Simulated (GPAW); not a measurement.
# Screening of a field by honeycomb SnS monolayer, part 3 of 3

How does honeycomb SnS monolayer screen a perpendicular field?

GPAW 26.7.0; GPAW, PAW setups; layer in a repeated cell with vacuum, relaxation of atoms and in-plane cell (the session's first sound run).

So far. Step 8 (Field on): The dipole is now 0.103 e Å, against 0.076 in the run without a field.

**9. Field on**

Level of this step: GPAW, PAW setups; slab in vacuum (GPAW).

File run.py:

```python
import json
import numpy as np
from ase import Atoms
from gpaw import GPAW, PW
from gpaw.external import ConstantElectricField

slab = Atoms(
    ['S', 'Sn'],
    positions=[
        [1.87500, 1.08253, 9.00000],
        [0.00000, 2.16506, 10.46000]],
    cell=[[3.75, 0.0, 0.0], [-1.875, 3.2476, 0.0], [0.0, 0.0, 19.46]],
    pbc=[True, True, False])

slab.calc = GPAW(mode=PW(400), xc='PBE', kpts={'size': (9, 9, 1), 'gamma': True},
                 occupations={'name': 'fermi-dirac', 'width': 0.05}, nbands='200%',
                 convergence={'density': 1e-05}, maxiter=200,
                 poissonsolver={'dipolelayer': 'xy'},
                 external=ConstantElectricField(0.2, [0, 0, 1]),
                 symmetry={'tolerance': 1e-3}, txt='slab.txt')
result = {}
energy = slab.get_potential_energy()
fermi = slab.calc.get_fermi_level()
v = slab.calc.get_electrostatic_potential().mean((0, 1)) - fermi
n = slab.calc.get_pseudo_density().mean((0, 1))
L = slab.cell[2, 2]
z = np.arange(len(v)) * L / len(v)
low, high = slab.positions[:, 2].min(), slab.positions[:, 2].max()
below, above = np.interp([low - 6.8, high + 6.8], z, v)
slopes = [np.interp(x, z, np.gradient(v, z)) for x in (low - 6.8, high + 6.8)]
eps = np.array([[slab.calc.get_eigenvalues(k, s) for k in range(len(slab.calc.get_ibz_k_points()))]
                for s in range(slab.calc.get_number_of_spins())]) - fermi
top, bottom = eps[eps < 0].max(), eps[eps > 0].min()
dipole = slab.get_dipole_moment()[2]
print(f'energy {energy:.4f} eV, Fermi level {fermi:.4f} eV, dipole {dipole:.5f} e A')
print(f'potential 6.8 A off the faces, from the Fermi level: lower {below:.4f} eV, upper {above:.4f} eV')
print(f'slope of the potential there: lower {slopes[0]:.5f}, upper {slopes[1]:.5f} eV/A')
print(f'nearest levels on the mesh: {top:.4f} and {bottom:.4f} eV')
print('magnetic moment', round(slab.get_magnetic_moment(), 3))
result.update(energy=energy, fermi=fermi, dipole=dipole, below=below, above=above, slopes=slopes, edges=[top, bottom],
              z=z.tolist(), v=v.tolist(), n=n.tolist(), positions=slab.positions.tolist(),
              forces=slab.get_forces(apply_constraint=False).tolist(), moments=slab.get_magnetic_moments().tolist())
json.dump(result, open('result.json', 'w'))
```

Run with:

```bash
$ OMP_NUM_THREADS=1 OPENBLAS_NUM_THREADS=1 python run.py
```

Log:

```text
energy -8.7045 eV, Fermi level -2.6876 eV, dipole 0.12944 e A
potential 6.8 A off the faces, from the Fermi level: lower 5.9059 eV, upper 3.9827 eV
slope of the potential there: lower -0.00004, upper 0.00004 eV/A
nearest levels on the mesh: -1.0973 and 1.2333 eV
magnetic moment 0.0
```

Run time: 36 s. Hardware: 1 thread of Intel Xeon Platinum 8488C (Sapphire Rapids), shared host; peak memory 0.26 GiB.

Table of electrostatic potential energy of an electron (without an applied field's), less the Fermi level, planar mean by z:

```
z (Å)  electrostatic potential energy of an electron (without an applied field's), less the Fermi level, planar mean (eV)
  0.0                                                                                                                4.94
  0.5                                                                                                                5.91
  1.0                                                                                                                5.91
  1.5                                                                                                                5.91
  2.0                                                                                                                5.91
  2.5                                                                                                                5.91
  3.0                                                                                                                5.91
  3.5                                                                                                                5.91
  4.0                                                                                                                5.91
  4.5                                                                                                                5.91
  5.0                                                                                                                5.91
  5.5                                                                                                                5.90
  6.0                                                                                                                5.90
  6.5                                                                                                                5.89
  7.0                                                                                                                5.82
  7.5                                                                                                                5.52
  8.0                                                                                                                4.17
  8.5                                                                                                               -1.72
  9.0                                                                                                               -12.7
  9.5                                                                                                               -5.93
 10.0                                                                                                               -9.19
 10.5                                                                                                               -15.7
 11.0                                                                                                               -6.48
 11.5                                                                                                               0.713
 12.0                                                                                                                3.06
 12.5                                                                                                                3.73
 13.0                                                                                                                3.92
 13.5                                                                                                                3.96
 14.0                                                                                                                3.98
 14.5                                                                                                                3.98
 15.0                                                                                                                3.98
 15.5                                                                                                                3.98
 16.0                                                                                                                3.98
 16.5                                                                                                                3.98
 17.0                                                                                                                3.98
 17.5                                                                                                                3.98
 18.0                                                                                                                3.98
 18.5                                                                                                                3.98
 19.0                                                                                                                3.98
```

The dipole is now 0.129 e Å, against 0.076 in the run without a field.

**10. Field on**

run.py, as its differences from that of step 9:

```diff
@@ -18,3 +18,3 @@
                  poissonsolver={'dipolelayer': 'xy'},
-                 external=ConstantElectricField(0.2, [0, 0, 1]),
+                 external=ConstantElectricField(0.3, [0, 0, 1]),
                  symmetry={'tolerance': 1e-3}, txt='slab.txt')
```

Log:

```text
energy -8.7188 eV, Fermi level -2.6556 eV, dipole 0.15599 e A
potential 6.8 A off the faces, from the Fermi level: lower 6.0662 eV, upper 3.7486 eV
slope of the potential there: lower -0.00004, upper 0.00004 eV/A
nearest levels on the mesh: -1.1072 and 1.2231 eV
magnetic moment 0.0
```

The job ended after 34 s (1 thread; peak memory 0.26 GiB).

The dipole is now 0.156 e Å, against 0.076 in the run without a field.

**11. The series**

The members are put on one axis.

This step: induced dipole against applied field (GPAW 26.7.0).

Dipole along the normal against field:

```
field (V/Å)  dipole along the normal (e·Å)
     -0.200                         0.0225
     -0.100                         0.0494
     -0.050                         0.0628
      0.000                         0.0761
      0.050                         0.0895
      0.100                          0.103
      0.200                          0.129
      0.300                          0.156
```

**12. A changed run**

One more run, with changed settings.

This step: GPAW, PAW setups; slab in vacuum (GPAW 26.7.0).

run.py, as its differences from that of step 10:

```diff
@@ -4,3 +4,2 @@
 from gpaw import GPAW, PW
-from gpaw.external import ConstantElectricField
 
@@ -14,7 +13,6 @@
 
-slab.calc = GPAW(mode=PW(400), xc='PBE', kpts={'size': (9, 9, 1), 'gamma': True},
+slab.calc = GPAW(mode=PW(400), xc='pbe96', kpts={'size': (9, 9, 1), 'gamma': True},
                  occupations={'name': 'fermi-dirac', 'width': 0.05}, nbands='200%',
-                 convergence={'density': 1e-05}, maxiter=200,
+                 convergence={'density': 1e-05}, maxiter=50,
                  poissonsolver={'dipolelayer': 'xy'},
-                 external=ConstantElectricField(0.3, [0, 0, 1]),
                  symmetry={'tolerance': 1e-3}, txt='slab.txt')
```

Log:

```text
NameError: Unknown functional: pbe96.
```

Run time: 0.61 s. Hardware: 1 thread; peak memory 0.1 GiB.

The program refused the input before any cycle.

The program's message: “NameError: Unknown functional: pbe96.”

The change that led to it: xc = "pbe96".

**13. Summary of results**

| Item | Value |
| --- | --- |
| work function, upper and lower face (Fermi level placed in the gap by the smearing) | 4.365 and 5.497 eV |
| ionisation energy from the upper face (highest filled level on the mesh) | 5.53 eV |
| electron affinity from the upper face (lowest empty Kohn-Sham level on the mesh) | 3.20 eV |
| dipole along the normal | 0.0761 e Å |
| induced dipole per field | 0.267 e Å per V/Å |
| out-of-plane polarisability per area, α/(ε0 A) | 3.96 Å |

The field induces 0.267 e Å per V/Å, a polarisable thickness α/(ε0 A) of 3.96 Å beside 1.46 Å between the outermost nuclei. A perfect conductor would give the distance between its two image planes; a dielectric of thickness t gives t(1 - 1/ε). The two faces differ by 1.1 eV, the step that the slab's dipole makes (e p/(ε0 A) gives 1.1 eV), so the dipole layer is needed. The levels nearest the Fermi level on the mesh lie 2.33 eV apart, so the slab is gapped there: the smearing puts the Fermi level inside the gap, and from either face the ionisation energy is the work function plus 1.2 eV. Both are Kohn-Sham levels on the mesh, and semilocal gaps are too small, so the affinity tends to come out too large and the ionisation energy too small. The induced dipole is linear in the field over this range. The relaxation of atoms and cell ran in a fully periodic cell without the dipole layer, so the atoms of this polar layer felt a small spurious field. The layer's cell and atoms come from the relaxation; spin-orbit coupling and temperature are left out.

[Logs are printed without paths, hosts, clocks, repeated set-up lines and the standing remarks that a program may print on its own settings, such as how far it seeks lower states.]

[Hosts, paths, dates, database ids (printed as entryN), source tags and the programs' standing remarks are cut or masked in the printed files.]
